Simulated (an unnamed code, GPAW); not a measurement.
## Work function of arsenene bilayer, AB at several levels

How far do functional and basis move the work function of arsenene bilayer, AB?

Method: unnamed-code plane waves; layer without images along its normal, relaxation of atoms and in-plane cell, with D3(BJ) dispersion, in the first sound run; inputs show where later runs differ, in GPAW 26.7.0 and the unnamed code.

### Step 1. The structure

The cell holds 4 atoms: 4 As. Its edges and angles: a = 3.610 Å, b = 3.610 Å, c = 19.800 Å, α = 90.0°, β = 90.0°, γ = 120.0°. Regions: layer 1: arsenene, 2 atoms (2 As); layer 2: arsenene, 2 atoms (2 As). Vacuum lies along c.

### Step 2. Relaxing the atoms

Forces are removed first; all later runs use this geometry.

File input.yaml:

```yaml
crystal:
  lattice:
    - [3.61, 0.0, 0.0]
    - [-1.805, 3.1263517077, 0.0]
    - [0.0, 0.0, 19.8000000002]
  atoms:
    - { symbol: As, position: [0.6666666667, 0.3333333333, 0.3535353535] }
    - { symbol: As, position: [0.3333333333, 0.6666666667, 0.4242424242] }
    - { symbol: As, position: [0.0, 0.0, 0.5757575758] }
    - { symbol: As, position: [0.6666666667, 0.3333333333, 0.6464646465] }
  periodic: [true, true, false]
kpoints:
  mp_grid: { grid: [9, 9, 1] }
hamiltonian:
  xc: pbe
  dispersion: d3bj
scf:
  occupations: { method: fermi_dirac, width: 0.05 }
relax:
  f_tol: 0.01
  max_steps: 90
  cell: {}
```

Started as:

```sh
dft run input.yaml --threads 4 --pin off --max-ram 8192MiB --backend cpu --events-out ev --progress --plain --runs-dir out
```

Numbers of over 12 decimals in the logs are rounded to 6 here.

Log:

```text
Warning: crystal.periodic: the lattice vector that does not repeat stood 0.000° off the slab's normal, 19.800 Å along it as the deck builds it. The run solves the slab on a vector along the normal, 35.400 Å long, with every atom where it was (on the deck's vector they left 14.00 Å outside them, and the widest stretch free of ions among them is 3.00 Å). A fractional position that the run reports is one of the run's ce [...]
crystal.periodic: the lattice vector that does not repeat stood 0.000° off the slab's normal, 19.800 Å along it as the deck builds it. The run solves the slab on a vector along the normal, 35.400 Å long, with every atom where it was (on the deck's vector they left 14.00 Å outside them, and the widest stretch free of ions among them is 3.00 Å). A fractional position that the run reports is one of the run's cell, which [...]
Engine: dft, x86_64-unknown-linux-gnu
Pseudopotentials: kind: paw
Pseudopotential: As, paw, valence charge 15, recommended cutoff 420 eV (normal), As.paw
Functional definition: PBE
  parameter kappa = 0.804
  parameter beta = 0.066725
  exchange = pbe_x(kappa = kappa, mu = beta*pi^2/3)
  correlation = pbe_c(beta = beta)
Crystal: 4 atoms, lattice volume = 399.529 Å³
Basis set: ecut = 420 eV, 7727 PW (Γ), exchange–correlation on 50×50×480 points (8 copies of the dense FFT grid, shifted against one another)
Bands: 36, of which v1, the nominal top of the filled ones, is band 30 counted from 1 (29 counted from 0)
Symmetry: 12 space group operations
Space group: P-3m1 (ITA 164), of the structure as read, at distance tolerance 7.4e-5 Å
k-points: 12 of 81
Non-local potential: As, projectors of the file, l = 0: 2, l = 1: 2, l = 2: 3, l = 3: 1
PAW form: soft (Blöchl's): semilocal exchange-correlation on the pseudo side does not see the compensation charge
PAW one-centre angular grid: As, 590 points (default); XC on 64 Gauss nodes
Initial density: superposition of atomic densities (neutral atoms: chi_scale 0, normalization atom), corrected by the library's trained network
Initial wavefunctions: pseudopotential atomic-orbital guess
Functional: x = pbe(κ = 0.804, μ = 0.219515), c = pbe(β = 0.066725)
SCF iter   1: F=—  HF=-19425.601480 eV  |F-HF|=—  |Δ(HF+E_count)|=         —  Δρ=8.68e-4  dr2=8.57e-3  ethr=1.77e-3  ⟨swp⟩=10.9  Hψ=2212  notcnv=0
preconditioner: auto → Resta (q_TF=auto, 1.989 Å⁻¹)  ε∞=1.9  [insulator: Δε(μ)=0.740 eV  Ē_g=8.754 eV  σ=0.050 eV  W_gap=1.00  n_scr=22 (ndim 8)  ℏωp=8.3 eV  f_vac=0.731  D(μ)=0.00/eV (n_scr^D=0)  ε∞_Penn≈1.9  vacuum switching on, ρ_ref=5.6e-3 e/Å³]
SCF iter   2: F=—  HF=-19425.600157 eV  |F-HF|=—  |Δ(HF+E_count)|=   1.32e-3  Δρ=7.68e-4  dr2=9.19e-3  ethr=1.43e-5  ⟨swp⟩=4.0  Hψ=1186  notcnv=0  defer=12
SCF iter   3: F=—  HF=-19425.599487 eV  |F-HF|=—  |Δ(HF+E_count)|=   6.70e-4  Δρ=3.66e-4  dr2=2.15e-3  ethr=1.43e-5  ⟨swp⟩=2.0  Hψ=533  notcnv=0  defer=12
SCF iter   4: F=—  HF=-19425.599561 eV  |F-HF|=—  |Δ(HF+E_count)|=   7.40e-5  Δρ=1.33e-4  dr2=1.71e-4  ethr=3.59e-6  ⟨swp⟩=2.5  Hψ=609  notcnv=0  defer=12
SCF iter   5: F=—  HF=-19425.599587 eV  |F-HF|=—  |Δ(HF+E_count)|=   2.63e-5  Δρ=5.43e-5  dr2=1.67e-5  ethr=2.86e-7  ⟨swp⟩=2.8  Hψ=692  notcnv=0  defer=12
SCF iter   6: F=—  HF=-19425.599615 eV  |F-HF|=—  |Δ(HF+E_count)|=   2.80e-5  Δρ=1.44e-5  dr2=1.85e-6  ethr=2.79e-8  ⟨swp⟩=2.8  Hψ=876  notcnv=0  defer=12
SCF iter   7: F=—  HF=-19425.599615 eV  |F-HF|=—  |Δ(HF+E_count)|=   6.01e-7  Δρ=6.50e-6  dr2=2.39e-7  ethr=3.08e-9  ⟨swp⟩=2.9  Hψ=849  notcnv=0  defer=12
SCF iter   8: F=-19425.599614 eV  HF=-19425.599614 eV  |F-HF|=2.97e-9  |Δ(HF+E_count)|=   2.11e-7  Δρ=1.60e-6  dr2=9.72e-9  ethr=1.67e-10  ⟨swp⟩=6.0  Hψ=1859  notcnv=0
SCF 1 converged in 8 iterations: F = -19425.599614 eV  dr2 = 9.72e-9
  greatest PAW one-centre occupation: 0.999 electrons in one spin orbital (limit 2), on the As atom at site 2 (counted from 0), in its partial waves of l = 2
relax step   1: F+E_penalty+E_count = -19425.59961438 eV  Δ(F+E_penalty+E_count) = +0.000e0 eV  max|allowed force component| = 2.510e-1 eV/Å  Δτ_max = 0.0000 Å  P = -0.766 N/m  Ω = 399.529 Å³  fix = [c, alpha, beta]  reactions: c +0.000 N/m  (8 SCF iters, dr2 threshold 1.00e-7 eV, accepted)
Crystal: 4 atoms, lattice volume = 399.103 Å³
Basis set: ecut = 420 eV, 7691 PW (Γ), exchange–correlation on 50×50×480 points (8 copies of the dense FFT grid, shifted against one another)
Initial density: handed on by an earlier stage of this run
Initial wavefunctions: those handed on with the density
iter 1 solved again at ethr=1.23e-4 eV; its pass at ethr=3.10e-3 eV (dr2=7.39e-2 eV) is discarded
SCF iter   1: F=—  HF=-19425.614625 eV  |F-HF|=—  |Δ(HF+E_count)|=         —  Δρ=6.54e-3  dr2=7.47e-2  ethr=1.23e-4  ⟨swp⟩=2.0  Hψ=2387  notcnv=0
preconditioner: auto → LDOS  [insulator: Δε(μ)=0.405 eV  Ē_g=8.932 eV  σ=0.050 eV  W_gap=0.97  n_scr=22 (ndim 8)  ℏωp=8.3 eV  f_vac=0.743  D(μ)=0.10/eV (n_scr^D=2)  ε∞_Penn≈1.9  β→1.0]
SCF iter   2: F=—  HF=-19425.640731 eV  |F-HF|=—  |Δ(HF+E_count)|=   2.61e-2  Δρ=1.84e-3  dr2=1.27e-1  ethr=1.23e-4  ⟨swp⟩=3.2  Hψ=720  notcnv=0
SCF iter   3: F=—  HF=-19425.638241 eV  |F-HF|=—  |Δ(HF+E_count)|=   2.49e-3  Δρ=1.89e-3  dr2=1.17e-1  ethr=1.23e-4  ⟨swp⟩=4.1  Hψ=798  notcnv=0
SCF iter   4: F=—  HF=-19425.626007 eV  |F-HF|=—  |Δ(HF+E_count)|=   1.22e-2  Δρ=6.73e-4  dr2=1.49e-2  ethr=1.23e-4  ⟨swp⟩=2.1  Hψ=566  notcnv=0
SCF iter   5: F=—  HF=-19425.623842 eV  |F-HF|=—  |Δ(HF+E_count)|=   2.16e-3  Δρ=1.88e-4  dr2=1.11e-3  ethr=2.48e-5  ⟨swp⟩=2.1  Hψ=553  notcnv=0
SCF iter   6: F=—  HF=-19425.623692 eV  |F-HF|=—  |Δ(HF+E_count)|=   1.50e-4  Δρ=2.50e-5  dr2=2.01e-5  ethr=1.84e-6  ⟨swp⟩=2.4  Hψ=559  notcnv=0
SCF iter   7: F=—  HF=-19425.623710 eV  |F-HF|=—  |Δ(HF+E_count)|=   1.80e-5  Δρ=4.69e-6  dr2=2.10e-7  ethr=6.67e-10  ⟨swp⟩=5.5  Hψ=2476  notcnv=0
SCF iter   8: F=-19425.623710 eV  HF=-19425.623710 eV  |F-HF|=3.11e-9  |Δ(HF+E_count)|=   3.45e-8  Δρ=1.18e-6  dr2=7.71e-9  ethr=3.50e-10  ⟨swp⟩=2.8  Hψ=1689  notcnv=0
SCF 2 converged in 8 iterations: F = -19425.623710 eV  dr2 = 7.71e-9
relax step   2: F+E_penalty+E_count = -19425.62371034 eV  Δ(F+E_penalty+E_count) = -2.410e-2 eV  max|allowed force component| = 1.374e-1 eV/Å  Δτ_max = 0.1945 Å  P = +0.734 N/m  Ω = 399.103 Å³  energy of the carried Pulay correction = +1.294e-5 eV  fix = [c, alpha, beta]  reactions: c +0.000 N/m  (8 SCF iters, dr2 threshold 4.00e-7 eV, accepted)
Crystal: 4 atoms, lattice volume = 401.907 Å³
Basis set: ecut = 420 eV, 7739 PW (Γ), exchange–correlation on 50×50×480 points (8 copies of the dense FFT grid, shifted against one another)
iter 1 solved again at ethr=1.51e-4 eV; its pass at ethr=3.10e-3 eV (dr2=9.07e-2 eV) is discarded
SCF iter   1: F=—  HF=-19425.629916 eV  |F-HF|=—  |Δ(HF+E_count)|=         —  Δρ=7.08e-3  dr2=9.18e-2  ethr=1.51e-4  ⟨swp⟩=2.0  Hψ=2442  notcnv=0
preconditioner: auto → LDOS  [insulator: Δε(μ)=0.210 eV  Ē_g=9.084 eV  σ=0.050 eV  W_gap=0.78  n_scr=22 (ndim 8)  ℏωp=8.3 eV  f_vac=0.755  D(μ)=0.62/eV (n_scr^D=4)  ε∞_Penn≈1.8  β→1.0]
SCF iter   2: F=—  HF=-19425.648874 eV  |F-HF|=—  |Δ(HF+E_count)|=   1.90e-2  Δρ=1.40e-3  dr2=5.91e-2  ethr=1.51e-4  ⟨swp⟩=3.8  Hψ=804  notcnv=0
SCF iter   3: F=—  HF=-19425.645160 eV  |F-HF|=—  |Δ(HF+E_count)|=   3.71e-3  Δρ=1.14e-3  dr2=4.13e-2  ethr=9.85e-5  ⟨swp⟩=3.6  Hψ=726  notcnv=0
SCF iter   4: F=—  HF=-19425.640699 eV  |F-HF|=—  |Δ(HF+E_count)|=   4.46e-3  Δρ=4.03e-4  dr2=5.18e-3  ethr=6.89e-5  ⟨swp⟩=2.2  Hψ=565  notcnv=0
SCF iter   5: F=—  HF=-19425.639800 eV  |F-HF|=—  |Δ(HF+E_count)|=   8.99e-4  Δρ=1.25e-4  dr2=4.88e-4  ethr=8.64e-6  ⟨swp⟩=2.3  Hψ=567  notcnv=0
SCF iter   6: F=—  HF=-19425.639729 eV  |F-HF|=—  |Δ(HF+E_count)|=   7.02e-5  Δρ=2.11e-5  dr2=1.45e-5  ethr=8.13e-7  ⟨swp⟩=2.4  Hψ=580  notcnv=0
SCF iter   7: F=—  HF=-19425.639755 eV  |F-HF|=—  |Δ(HF+E_count)|=   2.51e-5  Δρ=3.52e-6  dr2=8.72e-8  ethr=6.67e-10  ⟨swp⟩=5.6  Hψ=2463  notcnv=0
SCF iter   8: F=-19425.639755 eV  HF=-19425.639755 eV  |F-HF|=1.19e-8  |Δ(HF+E_count)|=   9.11e-8  Δρ=7.07e-7  dr2=1.60e-8  ethr=1.45e-10  ⟨swp⟩=2.8  Hψ=1448  notcnv=0
SCF 3 converged in 8 iterations: F = -19425.639755 eV  dr2 = 1.60e-8
relax step   3: F+E_penalty+E_count = -19425.63975465 eV  Δ(F+E_penalty+E_count) = -1.604e-2 eV  max|allowed force component| = 4.748e-2 eV/Å  Δτ_max = 0.1986 Å  P = +1.531 N/m  Ω = 401.907 Å³  energy of the carried Pulay correction = -7.189e-5 eV  fix = [c, alpha, beta]  reactions: c +0.000 N/m  (8 SCF iters, dr2 threshold 4.00e-7 eV, accepted)
[...]
relax step   4: F+E_penalty+E_count = -19425.64921840 eV  Δ(F+E_penalty+E_count) = -9.464e-3 eV  max|allowed force component| = 4.598e-2 eV/Å  Δτ_max = 0.0588 Å  P = +0.864 N/m  Ω = 408.345 Å³  energy of the carried Pulay correction = -2.644e-4 eV  fix = [c, alpha, beta]  reactions: c +0.000 N/m  (7 SCF iters, dr2 threshold 4.00e-7 eV, accepted)
[...]
relax step   5: F+E_penalty+E_count = -19425.63545718 eV  Δ(F+E_penalty+E_count) = +1.376e-2 eV  max|allowed force component| = 1.210e-1 eV/Å  Δτ_max = 0.1169 Å  P = -1.205 N/m  Ω = 417.509 Å³  energy of the carried Pulay correction = -5.332e-4 eV  fix = [c, alpha, beta]  (7 SCF iters, dr2 threshold 4.00e-7 eV, rejected (line search))
[...]
relax step   6: F+E_penalty+E_count = -19425.65375111 eV  Δ(F+E_penalty+E_count) = -4.533e-3 eV  max|allowed force component| = 2.741e-3 eV/Å  Δτ_max = 0.0240 Å  P = -0.025 N/m  Ω = 413.011 Å³  energy of the carried Pulay correction = -4.020e-4 eV  fix = [c, alpha, beta]  reactions: c -0.000 N/m  (10 SCF iters, accepted)
Initial wavefunctions: pseudopotential atomic-orbital guess (no wavefunctions were taken with the density)
iter 1 solved again at ethr=1.98e-7 eV; its pass at ethr=3.10e-3 eV (dr2=1.19e-4 eV) is discarded
SCF iter   1: F=—  HF=-19425.654073 eV  |F-HF|=—  |Δ(HF+E_count)|=         —  Δρ=1.78e-5  dr2=1.29e-7  ethr=1.98e-7  ⟨swp⟩=5.8  Hψ=3932  notcnv=0
preconditioner: auto → LDOS  [insulator: Δε(μ)=0.253 eV  Ē_g=9.006 eV  σ=0.050 eV  W_gap=0.85  n_scr=28 (ndim 8)  ℏωp=8.2 eV  f_vac=0.755  D(μ)=0.46/eV (n_scr^D=4)  ε∞_Penn≈1.8  β→1.0]
SCF iter   2: F=—  HF=-19425.654200 eV  |F-HF|=—  |Δ(HF+E_count)|=   1.27e-4  Δρ=3.76e-6  dr2=4.22e-8  ethr=2.15e-10  ⟨swp⟩=4.8  Hψ=1260  notcnv=0
SCF iter   3: F=—  HF=-19425.654197 eV  |F-HF|=—  |Δ(HF+E_count)|=   2.17e-6  Δρ=1.38e-6  dr2=3.33e-9  ethr=7.03e-11  ⟨swp⟩=2.9  Hψ=914  notcnv=0
SCF iter   4: F=—  HF=-19425.654199 eV  |F-HF|=—  |Δ(HF+E_count)|=   1.81e-6  Δρ=2.80e-7  dr2=9.27e-10  ethr=5.56e-12  ⟨swp⟩=3.3  Hψ=939  notcnv=0
SCF iter   5: F=—  HF=-19425.654199 eV  |F-HF|=—  |Δ(HF+E_count)|=   1.24e-7  Δρ=1.61e-7  dr2=8.04e-10  ethr=1.55e-12  ⟨swp⟩=2.9  Hψ=844  notcnv=0
SCF iter   6: F=—  HF=-19425.654199 eV  |F-HF|=—  |Δ(HF+E_count)|=   7.68e-9  Δρ=4.99e-8  dr2=6.81e-11  ethr=1.34e-12  ⟨swp⟩=2.5  Hψ=523  notcnv=0
SCF iter   7: F=-19425.654199 eV  HF=-19425.654199 eV  |F-HF|=2.29e-10  |Δ(HF+E_count)|=   1.55e-9  Δρ=1.18e-8  dr2=4.45e-12  ethr=1.00e-12  ⟨swp⟩=8.2  Hψ=2185  notcnv=0
SCF 7 converged in 7 iterations: F = -19425.654199 eV  dr2 = 4.45e-12
relax step   7: F+E_penalty+E_count = -19425.65419938 eV  Δ(F+E_penalty+E_count) = -4.483e-4 eV  max|allowed force component| = 2.794e-3 eV/Å  Δτ_max = 0.0000 Å  P = -0.021 N/m  Ω = 413.011 Å³  fix = [c, alpha, beta]  reactions: c -0.000 N/m  stress off target by 2.06e-2 N/m on what of the cell is left free  SCF on the basis re-selected at this cell (its energy is not comparable with the rows above)  (7 SCF iters)
basis re-selected at this cell: Δ(F+E_penalty+E_count) = -4.483e-4 eV, ΔP = +0.005 N/m vs the last step (what re-selecting the basis moved, of the pressure what is left beyond the Pulay correction that the steps carried, after the strain that the cell walked since its last selection, with what the two solves' SCF thresholds leave and, on support functions, any second-order correction that the steps lacked; it is no m [...]
SCF converged after 7 iterations
Free energy (F): -19425.654199 eV
Harris-Foulkes:  -19425.654199 eV  (|F-HF|=2.29e-10)
Internal energy: -19425.649583 eV  (E = F + TS)
E sigma→0 (E₀):  -19425.651891 eV
Entropy (-TS):   -0.004616 eV (-1.154 meV/atom)
Fermi energy:    -4.173121 eV
--- Per-component energies (eV) ---
  E_band       = -1833.204896
  E_kinetic    = 409.589968
  E_local      = -190807.774886  (includes V_loc(G=0)·N_el)
  E_nonlocal   = -2682.835524
  E_hartree    = 95315.932205
  E_xc         = -316.393014
  E_vxc        = -316.021144  (∫ρ·V_xc dr)
  E_paw        = -7338.352404  (= ΣΔE_a)
  E_vpaw       = 931.972655  (= ΣTr[D̂ρ^β])
  E_aug_tail   = 0.000027  (compensation charges beyond the density's cutoff)
  E_ewald      = 85995.398572
  E_disp       = -1.214528  (pairwise vdW)
  E_smearing   = -0.004616  (= −TS)
  E_closure    = -0.000000  (closes the sum)
  Σ components = -19425.654199   (vs F -19425.654199, Δ=0.00e0)
--- Forces (eV/Å), atoms counted from 1 ---
  atom   1  As     0.00000000    -0.00000000     0.00279434
  atom   2  As     0.00000000     0.00000000     0.00213219
  atom   3  As     0.00000000    -0.00000000    -0.00213219
  atom   4  As    -0.00000000     0.00000000    -0.00279434
  max |Σ_I F_I| component: 8.67e-19 eV/Å
--- 2D stress c σ (N/m, compression-positive) ---
       -0.020601      -0.000000       0.000000
       -0.000000      -0.020601       0.000000
        0.000000       0.000000      -0.000000
  P = ½ c Tr σ = -0.0206 N/m
--- Relaxed structure (6 steps of the walk, 5 accepted, 1 SCFs on fresh bases) ---
  F+E_penalty+E_count = -19425.65419938 eV   max|allowed force component| = 2.794e-3 eV/Å   (the final SCF, on the basis selected at the relaxed cell)
  cell:  # Å, volume = 413.0112 Å³
    - [3.670405, 0.0, 0]
    - [-1.835202, 3.178664, 0]
    - [0, 0, 35.400000]
  atoms:
    - { symbol: As, position: [0.666667, 0.333333, 0.209972] }
    - { symbol: As, position: [0.333333, 0.666667, 0.247973] }
    - { symbol: As, position: [-1.1564823173717237e-17, -3.700743415363335e-17, 0.311349] }
    - { symbol: As, position: [0.666667, 0.333333, 0.349350] }
```

Elapsed: 15 s, on 4 threads of Intel Xeon Platinum 8488C (Sapphire Rapids), shared host; peak memory 0.85 GiB; 53 s of CPU time.

Relaxation path:

| step | energy less that of the first step (eV) | largest force component (eV/Å) | volume (Å³) |
| --- | --- | --- | --- |
| 1 | 0.0000 | 0.2510 | 399.53 |
| 2 | -0.0241 | 0.1374 | 399.10 |
| 3 | -0.0401 | 0.0475 | 401.91 |
| 4 | -0.0496 | 0.0460 | 408.35 |
| 5 | -0.0358 | 0.1210 | 417.51 |
| 6 | -0.0541 | 0.0027 | 413.01 |
| 7* | -0.0546 | 0.0028 | 413.01 |

Relaxation steps marked * repeat the geometry before them on a plane-wave basis chosen anew for their cell, so energy and pressure can jump there. Relaxation step 5 was tried and not accepted.

Forces are held to the 12 operations that the run works with; a distortion that breaks them can't arise in this run.

| cell as run | before | after | change |
| --- | --- | --- | --- |
| a (Å) | 3.610 | 3.670 | +1.7 % |
| b (Å) | 3.610 | 3.670 | +1.7 % |

The atoms that moved most (Å, along periodic axes as changes of fractional coordinates times the final cell, across vacuum about the mean position):

| atom | dx | dy | dz | length |
| --- | --- | --- | --- | --- |
| As4 | 0.000 | 0.000 | -0.433 | 0.433 |
| As1 | 0.000 | 0.000 | 0.433 | 0.433 |
| As2 | 0.000 | 0.000 | 0.378 | 0.378 |
| As3 | 0.000 | 0.000 | -0.378 | 0.378 |

The relaxed structure:

```xyz
4
Lattice="3.6704 0.0000 0.0000 -1.8352 3.1787 0.0000 0.0000 0.0000 35.4000" Properties=species:S:1:pos:R:3
As    1.8352    1.0596    7.4330
As    0.0000    2.1191    8.7782
As    0.0000    0.0000   11.0218
As    1.8352    1.0596   12.3670
```

This step gave:

* free energy: -19425.6542 eV
* smearing term TS: 0.004616 eV
* gap by band count: 0.2527 eV
* symmetry operations: 12

The relaxation lowered the energy of the cell by 0.0546 eV.

(Continued in part 2 of 3.)

[Logs are printed without paths, hosts, clocks, repeated set-up lines and the standing remarks that a program may print on its own settings, such as how far it seeks lower states.]

[Hosts, paths, dates, database ids (printed as entryN), source tags and the programs' standing remarks are cut or masked in the printed files.]
